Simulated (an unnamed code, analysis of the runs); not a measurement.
# Scatterers in a linear Hf chain, part 3 of 6

Which defect blocks the current most, and in which spin?

unnamed code; DFT PBE, plane waves, PAW; relaxation of a chain's period (the session's first sound run).

So far, absolute moment (μB): step 2 (relaxation of atoms and period) 0.169; step 3 (channels of the lead, other starting moments, k-mesh 1×1×31) 0.216.

## 5. Transmission between the leads, 12 atoms, defect one Hf replaced by Sn

This step: DFT PBE, plane waves, PAW; transmission of a junction in a chain (unnamed code).

The cell is now read as a scatterer between two semi-infinite leads, named by two sites one period apart. The scattering states in its self-consistent potential are matched to the leads' states at each energy. One point across is taken, as for a wire in vacuum.

The input, input.yaml:

```yaml
crystal:
  lattice:
    - [7.5, 0.0, 0.0]
    - [0.0, 7.5, 0.0]
    - [0.0, 0.0, 30.5549102285]
  atoms:
    - { symbol: Hf, position: [0.5, 0.5, 0.0], spin: 0.06 }
    - { symbol: Hf, position: [0.5, 0.5, 0.085100643], spin: 0.06 }
    - { symbol: Hf, position: [0.5, 0.5, 0.170201287], spin: 0.06 }
    - { symbol: Hf, position: [0.5, 0.5, 0.25530193], spin: 0.06 }
    - { symbol: Hf, position: [0.5, 0.5, 0.3368024325], spin: 0.07 }
    - { symbol: Hf, position: [0.5, 0.5, 0.4151513394], spin: 0.07 }
    - { symbol: Sn, position: [0.5, 0.5, 0.5] }
    - { symbol: Hf, position: [0.5, 0.5, 0.5848486606], spin: 0.07 }
    - { symbol: Hf, position: [0.5, 0.5, 0.6631975675], spin: 0.07 }
    - { symbol: Hf, position: [0.5, 0.5, 0.74469807], spin: 0.06 }
    - { symbol: Hf, position: [0.5, 0.5, 0.829798713], spin: 0.06 }
    - { symbol: Hf, position: [0.5, 0.5, 0.914899357], spin: 0.06 }
magnetization:
  spin_polarized: true
kpoints:
  mp_grid: { grid: [1, 1, 4] }
scf:
  occupations: { method: fermi_dirac, width: 0.05 }
hamiltonian:
  xc: pbe
output:
  transmission:
    e_range: [-2, 2]
    de: 0.035
    kmesh: [1, 1]
    reduced_basis: true
    leads: [[11, 0]]
  dos: { projected: true, e_range: [-4, 3] }
  write_potential: true
  write_density: true
  volumetric_format: npy
  elf: true
```

Started as:

```
> dft run input.yaml --threads 4 --pin off --max-ram 8192MiB --backend cpu --events-out ev --progress --plain --runs-dir out
```

Numbers of over 12 decimals in the logs are rounded to 6 here.

Log:

```text
[...]
Crystal: 12 atoms, lattice volume = 1718.714 Å³
Basis set: ecut = 420 eV, 33703 PW (Γ)
Bands: 181, of which v1, the nominal top of the filled ones, is band 150 counted from 1 (149 counted from 0)
Symmetry: 16 space group operations
[...]
k-points: 3 of 4
[...]
Starting moments: Σ|m| = 0.7 μB on 11 of 12 sites
[...]
SCF iter   1: F=—  HF=-178909.729418 eV  |F-HF|=—  |Δ(HF+E_count)|=         —  Δρ=1.51e-2 (↑1.50e-2 ↓1.51e-2)  dr2=3.22e1  dr2_m=3.00e-3  M=0.239 μB ∫|m|=0.241 μB  β_m=0.30  ethr=3.10e-3  ⟨swp⟩=7.0  Hψ=3914  notcnv=0
[...]
SCF iter  22: F=-178911.391765 eV  HF=-178911.391765 eV  |F-HF|=5.24e-10  |Δ(HF+E_count)|=   2.36e-9  Δρ=1.68e-7 (↑1.13e-7 ↓1.68e-7)  dr2=1.10e-9  dr2_m=2.44e-10  M=3.520 μB ∫|m|=3.537 μB  ethr=1.00e-12  ⟨swp⟩=4.0  Hψ=2927  notcnv=0
SCF 1 converged in 22 iterations: F = -178911.391765 eV  dr2 = 1.10e-9
[...]
transmission: 78 of 468 steps passed
transmission: 117 of 468 steps passed
[...]
transmission: 468 of 468 steps passed
WARN: The output density's exchange-correlation potential varies sharply where the density is thin. Do not read a vacuum level from v_tot or v_xc, or from such a field of the output density. On a cell that repeats whose density bears no net charge and no dipole along the vacuum's axis use v_es (v_loc + v_h of the components); under efield.dipole_correction with no amplitude use v_es + v_field, which holds any externa [...]
SCF converged after 22 iterations
Magnetization: 3.5202 μB (151.7601 up, 148.2399 down)
Absolute magnetization: 3.5525 μB (∫|ρ↑−ρ↓|, with the PAW one-centre terms)
[...]
Per-site moments (μB) at R_I (Å): [(0.070630, 1.072600), (0.135270, 1.072600), (0.123712, 1.072600), (0.125517, 1.027224), (0.083315, 0.987502), (0.087020, 0.987502), (0.022987, 1.069424), (0.087020, 0.987502), (0.083315, 0.987502), (0.125517, 1.027224), (0.123712, 1.072600), (0.135270, 1.072600)]
Free energy (F): -178911.391765 eV
[...]
Internal energy: -178911.163299 eV  (E = F + TS)
E sigma→0 (E₀):  -178911.277532 eV
Entropy (-TS):   -0.228466 eV (-19.039 meV/atom)
Fermi energy:    0.213846 eV
[...]
--- Band table (eV; the first three rows and the last of 6) ---
  k-point 0 ↑: bands = [... 146 lower, -0.0707, -0.0707, -0.0537, -0.0537, 0.1064, 0.1305, 0.1881, 0.3174, ... 27 higher]
  k-point 1 ↑: bands = [... 146 lower, -0.2538, 0.0374, 0.1084, 0.1312, 0.1366, 0.1366, 0.1861, 0.3202, ... 27 higher]
  k-point 2 ↑: bands = [... 146 lower, -0.3810, 0.0818, 0.1321, 0.1841, 0.2751, 0.2887, 0.2887, 0.3231, ... 27 higher]
  k-point 2 ↓: bands = [... 146 lower, -0.2531, 0.3480, 0.4233, 0.4272, 0.4272, 0.4638, 0.4775, 0.4819, ... 27 higher]
--- Transmission ---
  basis      : 497 plane waves across, 39 finite elements along
  points     : 1, standing for a mesh of 1 x 1
[...]
crystal 0  : Hf1, at the sites [11, 0], period 2.6002 Å, over 18.20 Å; its Hamiltonian steps by up to 78.0 meV: too much for a lead, lay more layers or, if its atoms are ordered, name the step of that order
[...]
filled         : 24.5 meV under the level at which it is neutral
    channels       : 5.000000e0 up, 4.000000e0 down
[...]
junction   : crystal 0 to crystal 0, 0.60 to 28.56 Å
    transmission   : 2.654068e0 up, 2.744657e0 down
    error estimate : 9.476285e-4 up, 5.337463e-4 down from the reduction of the transverse basis, at the most 1.638805e-3 at 0.205000 eV
    conductance    : 3.7056e14 S/m² at 300 K (3.6990e14 on every other energy)
    error estimate : 0.2 % from the energy spacing and 0.0 % from band edges of the leads and from resonances (wavevectors taken as independent; lower de), 0.0 % from the reduction of the transverse basis, 6.6 % from the steps of its leads' Hamiltonians or their offsets (lay more layers), 1.1 % from the distance to neutral
    resistance     : 9.9915e-4 Ω µm² beyond half of each lead's own
```

Wall time 3.3 min (4 threads of Arm Neoverse V2, shared host); peak memory 5.5 GiB.

This step gave:

```yaml
energy_at_zero_smearing: -178911.2775 eV
total_moment: 3.520 μB
absolute_moment: 3.553 μB
transmission_at_the_energy_nearest_the_fermi_level_spin_up: 2.654
transmission_at_the_energy_nearest_the_fermi_level_spin_down: 2.745
step_of_the_lead_s_hamiltonian: 78 meV
conductance_of_the_junction: 2.690 G₀
```

Table of transmission by energy, zero at the Fermi level:

| energy (eV) | spin up | spin down |
| --- | --- | --- |
| -2.00 | 0.999 | 0.996 |
| -1.90 | 0.998 | 0.994 |
| -1.79 | 0.997 | 0.993 |
| -1.69 | 0.998 | 0.994 |
| -1.58 | 0.999 | 0.998 |
| -1.48 | 0.998 | 1.000 |
| -1.37 | 1.29 | 0.991 |
| -1.33 | 1.31 | 0.982 |
| -1.23 | 1.13 | 1.36 |
| -1.12 | 0.567 | 1.22 |
| -1.02 | 1.49 | 0.913 |
| -0.92 | 1.58 | 0.776 |
| -0.81 | 1.82 | 1.20 |
| -0.70 | 2.10 | 1.59 |
| -0.60 | 2.40 | 1.92 |
| -0.49 | 2.64 | 2.26 |
| -0.39 | 2.79 | 2.57 |
| -0.28 | 2.85 | 2.78 |
| -0.25 | 2.85 | 2.81 |
| -0.18 | 2.83 | 2.83 |
| -0.07 | 2.75 | 2.79 |
| -0.01 | 2.65 | 2.74 |
| 0.07 | 2.54 | 2.69 |
| 0.17 | 2.32 | 2.60 |
| 0.28 | 2.11 | 2.52 |
| 0.38 | 1.93 | 2.35 |
| 0.48 | 1.77 | 2.13 |
| 0.59 | 1.63 | 1.85 |
| 0.69 | 1.44 | 1.55 |
| 0.80 | 1.16 | 1.28 |
| 0.91 | 0.849 | 1.08 |
| 1.01 | 0.669 | 0.950 |
| 1.11 | 0.535 | 0.824 |
| 1.22 | 0.499 | 0.604 |
| 1.36 | 0.488 | 0.557 |
| 1.47 | 0.517 | 0.513 |
| 1.57 | 0.669 | 0.424 |
| 1.68 | 0.932 | 0.170 |
| 1.78 | 0.928 | 0.989 |
| 1.89 | 0.922 | 0.973 |
| 1.99 | 0.915 | 0.945 |

The open channels of the lead by energy, zero at the Fermi level:

| energy (eV) | spin up | spin down |
| --- | --- | --- |
| -2.000 | 1 | 1 |
| -1.790 | 1 | 1 |
| -1.615 | 1 | 1 |
| -1.405 | 3 | 1 |
| -1.195 | 3 | 3 |
| -0.985 | 4 | 3 |
| -0.810 | 4 | 4 |
| -0.600 | 4 | 4 |
| -0.390 | 4 | 4 |
| -0.215 | 4 | 4 |
| -0.005 | 5 | 4 |
| 0.205 | 6 | 6 |
| 0.415 | 6 | 6 |
| 0.590 | 6 | 6 |
| 0.800 | 6 | 6 |
| 1.010 | 6 | 6 |
| 1.185 | 4 | 6 |
| 1.395 | 4 | 4 |
| 1.605 | 3 | 4 |
| 1.815 | 3 | 3 |

Projected DOS an atom over height of the atomic layer and energy from the Fermi level. Layers: Hf Hf Hf Hf Hf Hf Sn Hf Hf Hf Hf Hf (hydrogen named only where alone); broadened by a Gaussian of 0.15 eV, since few k-points sample the long cell.

Ten even steps from '_' (0.10 states/eV) to '@' (4.08 states/eV), each cell a mean:
```
====**==--++__++--==**==
==**++**::**..**::**++**
%%++####::##::##::####++
%%##%%##==%%--%%==##%%##
##@@##%%%%%%--%%%%%%##@@
**%%**####**==**####**%%
==++==++----==----++==++
==::--==::--==--::==--::
==--++==::==--==::==++--
--++**--::--::--::--**++
****--::++==..==++::--**
------++%%++..++%%++----
....::--==--..--==--::..
________..______..______
________________________
________________________
________________________
________________________
________________________
____......______......__
........__________......
......______________....
```
Columns: height of the atomic layer (Å) from 0 to 28.0; rows upwards: energy from the Fermi level (eV) from -3.98 to 1.47.

Site moment by atom:

| atom | site moment (μB) |
| --- | --- |
| Hf1 | 0.071 |
| Hf2 | 0.135 |
| Hf3 | 0.124 |
| Hf4 | 0.126 |
| Hf5 | 0.083 |
| Hf6 | 0.087 |
| Sn7 | 0.023 |
| Hf8 | 0.087 |
| Hf9 | 0.083 |
| Hf10 | 0.126 |
| Hf11 | 0.124 |
| Hf12 | 0.135 |

Spin density in the ca plane at fractional y = 0.500, with atoms of Hf and Sn within 0.2 Å of it.

Ten even steps from '0' (-0.004 e/Å³) to '9' (0.056 e/Å³), each cell a mean:
```
00000000000000000000000000000000000000000000
00000000000000000000000000000000000000000000
00000000000000000000000000000000000000000000
11111111111100000111000000000000111000001111
11111111111111111111110000000011111111111111
21122322222221111222111111111111222111122222
32224553222343211244211111111112343212343322
43236984223575322255211111111112563222576322
33234664222464233333321110001123333332364322
23334376221140146756962101101259657642032122
33334365222241234533642101101236434532143222
43225984223585322255211111111112453223586322
33225764223454222355211111111112453222454322
22223433222222111233211111111111232111222222
11111222111111111111110000000011111111111111
11111111111111111111100000000001111111111111
00000111000000000000000000000000000000000000
00000000000000000000000000000000000000000000
00000000000000000000000000000000000000000000
00000000000000000000000000000000000000000000
```
Columns run along c (16.0 Å, from fractional 0.20 to 0.72 of the cell), rows up along a (7.5 Å). Atoms in or near the plane, at fractional coordinates: Hf at (0.26, 0.50), Hf at (0.34, 0.50), Hf at (0.42, 0.50), Sn at (0.50, 0.50), Hf at (0.58, 0.50), Hf at (0.66, 0.50).

Valence density in the ca plane at fractional y = 0.500, with atoms of Hf and Sn within 0.2 Å of it. It is the smooth field of the valence electrons, not physical close to the nuclei.

Ten steps, logarithmic in the rise over the least value, from '0' (0 e/Å³) to '9' (32 e/Å³), each cell a mean:
```
00000000000000000000000000000000000000000000
00000000000000000000000000000000000000000000
00000000000000000000000000000000000000000000
00000000000000000000000000000000000000000000
00000000000000000000000000000000000000000000
00000000000000000000000000000000000000000000
00001110000111000111000011110000111000111000
21113442112343211244211123321112443112343211
42136875224787422577521246642125786323687422
62248996325898523799742257863237997425899622
52247985225898523699631247752126897424798522
31124653113565312466421134431113664212565311
11011221111122111122110111111001221111122111
00000000000000000000000000000000000000000000
00000000000000000000000000000000000000000000
00000000000000000000000000000000000000000000
00000000000000000000000000000000000000000000
00000000000000000000000000000000000000000000
00000000000000000000000000000000000000000000
00000000000000000000000000000000000000000000
```
Columns run along c (16.0 Å, from fractional 0.20 to 0.72 of the cell), rows up along a (7.5 Å). Atoms in or near the plane, at fractional coordinates: Hf at (0.26, 0.50), Hf at (0.34, 0.50), Hf at (0.42, 0.50), Sn at (0.50, 0.50), Hf at (0.58, 0.50), Hf at (0.66, 0.50).

ELF in the ca plane at fractional y = 0.500, with atoms of Hf and Sn within 0.2 Å of it. It is the smooth field of the valence electrons, not physical close to the nuclei.

Values, 11 rows by 16 columns, each cell a mean:
```
0.06 0.08 0.09 0.05 0.06 0.07 0.09 0.02 0.01 0.01 0.01 0.03 0.09 0.07 0.06 0.05
0.25 0.23 0.22 0.22 0.13 0.34 0.29 0.09 0.11 0.15 0.11 0.09 0.30 0.33 0.12 0.23
0.51 0.37 0.33 0.50 0.18 0.60 0.40 0.18 0.41 0.46 0.41 0.17 0.42 0.59 0.17 0.52
0.46 0.28 0.24 0.48 0.15 0.48 0.26 0.20 0.56 0.45 0.55 0.19 0.27 0.47 0.15 0.49
0.38 0.52 0.59 0.38 0.69 0.39 0.58 0.51 0.39 0.19 0.40 0.53 0.57 0.40 0.69 0.37
0.40 0.64 0.72 0.38 0.81 0.42 0.72 0.63 0.31 0.03 0.31 0.65 0.70 0.43 0.81 0.36
0.38 0.42 0.46 0.39 0.52 0.38 0.45 0.40 0.45 0.28 0.45 0.41 0.44 0.39 0.52 0.38
0.51 0.31 0.25 0.52 0.13 0.55 0.29 0.19 0.55 0.50 0.55 0.18 0.31 0.54 0.13 0.54
0.46 0.35 0.32 0.44 0.18 0.56 0.40 0.16 0.32 0.38 0.32 0.15 0.42 0.55 0.17 0.45
0.17 0.17 0.17 0.15 0.10 0.24 0.23 0.07 0.06 0.08 0.06 0.07 0.23 0.23 0.10 0.15
0.04 0.06 0.08 0.03 0.05 0.04 0.05 0.02 0.00 0.00 0.00 0.02 0.05 0.04 0.05 0.03
```
Columns run along c (16.0 Å, from fractional 0.20 to 0.72 of the cell), rows up along a (7.5 Å). Atoms in or near the plane, at fractional coordinates: Hf at (0.26, 0.50), Hf at (0.34, 0.50), Hf at (0.42, 0.50), Sn at (0.50, 0.50), Hf at (0.58, 0.50), Hf at (0.66, 0.50).

By hand: the program gives 3.7056 × 10^14 S/m² over the cell's cross-section of 56.25 Å² = 5.625 × 10^-19 m², so one cell conducts 2.084 × 10^-4 S. Divided by G0 = 2e²/h = 7.748 × 10^-5 S this is 2.69 G0, a resistance of 4.80 kΩ.

The conductance is 2.69 G₀, with 5 spin-up and 4 spin-down channels open in the lead. The lead's Hamiltonian steps by 78.0 meV, which the program calls too much for a lead. The largest term of the program's error estimate is 7 %.

## 6. Landauer integrals, 12 atoms

This step: Landauer integrals over the computed T(E), interpolated linearly between its energies (analysis of the runs above).

Conductance and thermopower are moments of T(E) over the thermal window; sliding the window along E stands for a gate that leaves T(E) rigid.

Numbers from this step:

- conductance at 300 K, interpolated from T(E): 2.690 G₀
- thermopower at 300 K: 3.101 μV/K
- Lorenz number over L0: 0.9949
- spin polarisation of the transmission: -1.758 %

T(E) held rigid; rough near sharp steps of T(E). Table of conductance at 300 K by shift of the leads' level:

shift of the leads' level (eV), conductance at 300 K (G₀) and a bar from the least value:
```
     -1.6       1.00 ######
     -1.4       1.09 #######
     -1.2       1.13 ########
     -1.0       1.09 #######
     -0.8       1.54 #############
     -0.6       2.16 #####################
     -0.4       2.65 ############################
     -0.2       2.83 ##############################
      0.0       2.69 ############################
      0.2       2.42 #########################
      0.4       2.10 #####################
      0.6       1.72 ################
      0.8       1.22 #########
      1.0       0.83 ####
      1.2       0.59 #
      1.4       0.52 
      1.6       0.59 #
```

T(E) held rigid; rough near sharp steps of T(E). Thermopower at 300 K against shift of the leads' level:

| shift of the leads' level (eV) | thermopower at 300 K (μV/K) |
| --- | --- |
| -1.65 | -0.142 |
| -1.55 | -0.543 |
| -1.40 | -8.88 |
| -1.30 | -4.78 |
| -1.20 | 15.5 |
| -1.10 | 3.93 |
| -0.95 | -9.44 |
| -0.85 | -16.0 |
| -0.75 | -13.7 |
| -0.65 | -10.8 |
| -0.50 | -7.58 |
| -0.40 | -5.07 |
| -0.30 | -2.33 |
| -0.15 | 1.09 |
| -0.05 | 2.56 |
| 0.05 | 3.56 |
| 0.15 | 4.21 |
| 0.30 | 5.13 |
| 0.40 | 6.10 |
| 0.50 | 7.34 |
| 0.65 | 10.8 |
| 0.75 | 14.0 |
| 0.85 | 15.7 |
| 0.95 | 12.9 |
| 1.10 | 13.8 |
| 1.20 | 11.9 |
| 1.30 | 3.47 |
| 1.40 | 0.927 |
| 1.55 | -8.90 |
| 1.65 | -18.0 |

The two levels move by half the bias each and T(E) is held rigid. Table of current from the zero-bias T(E) by bias:

| bias (V) | current from the zero-bias T(E) (μA) |
| --- | --- |
| 0.000 | 0 |
| 0.100 | 20.8 |
| 0.200 | 41.6 |
| 0.300 | 62.2 |
| 0.400 | 82.7 |
| 0.500 | 103 |
| 0.600 | 123 |
| 0.700 | 142 |
| 0.800 | 161 |
| 0.900 | 179 |
| 1.000 | 196 |
| 1.100 | 212 |
| 1.200 | 228 |
| 1.300 | 242 |
| 1.400 | 256 |
| 1.500 | 268 |
| 1.600 | 280 |
| 1.700 | 290 |
| 1.800 | 299 |
| 1.900 | 307 |
| 2.000 | 315 |

By hand, Mott's formula: S = −(π²k²T/3e) d ln T/dE, and π²k²T/3e = 7.33 μV/K × eV at 300 K. The computed T is 5.54 at -0.075 eV and 5.22 at +0.065 eV (both spins added), so d ln T/dE ≈ -0.423 per eV and S ≈ 3.10 μV/K, against 3.10 from the integrals.

The thermopower is 3.10 μV/K. The Lorenz ratio is 0.99, where the Wiedemann-Franz law gives 1. Moving the level by up to 0.1 eV either way gives 1.9 to 3.9 μV/K.

[end of part 3 of 6]

[Logs are printed without paths, hosts, clocks, repeated set-up lines and the standing remarks that a program may print on its own settings, such as how far it seeks lower states.]

[Hosts, paths, dates, database ids (printed as entryN), source tags and the programs' standing remarks are cut or masked in the printed files.]
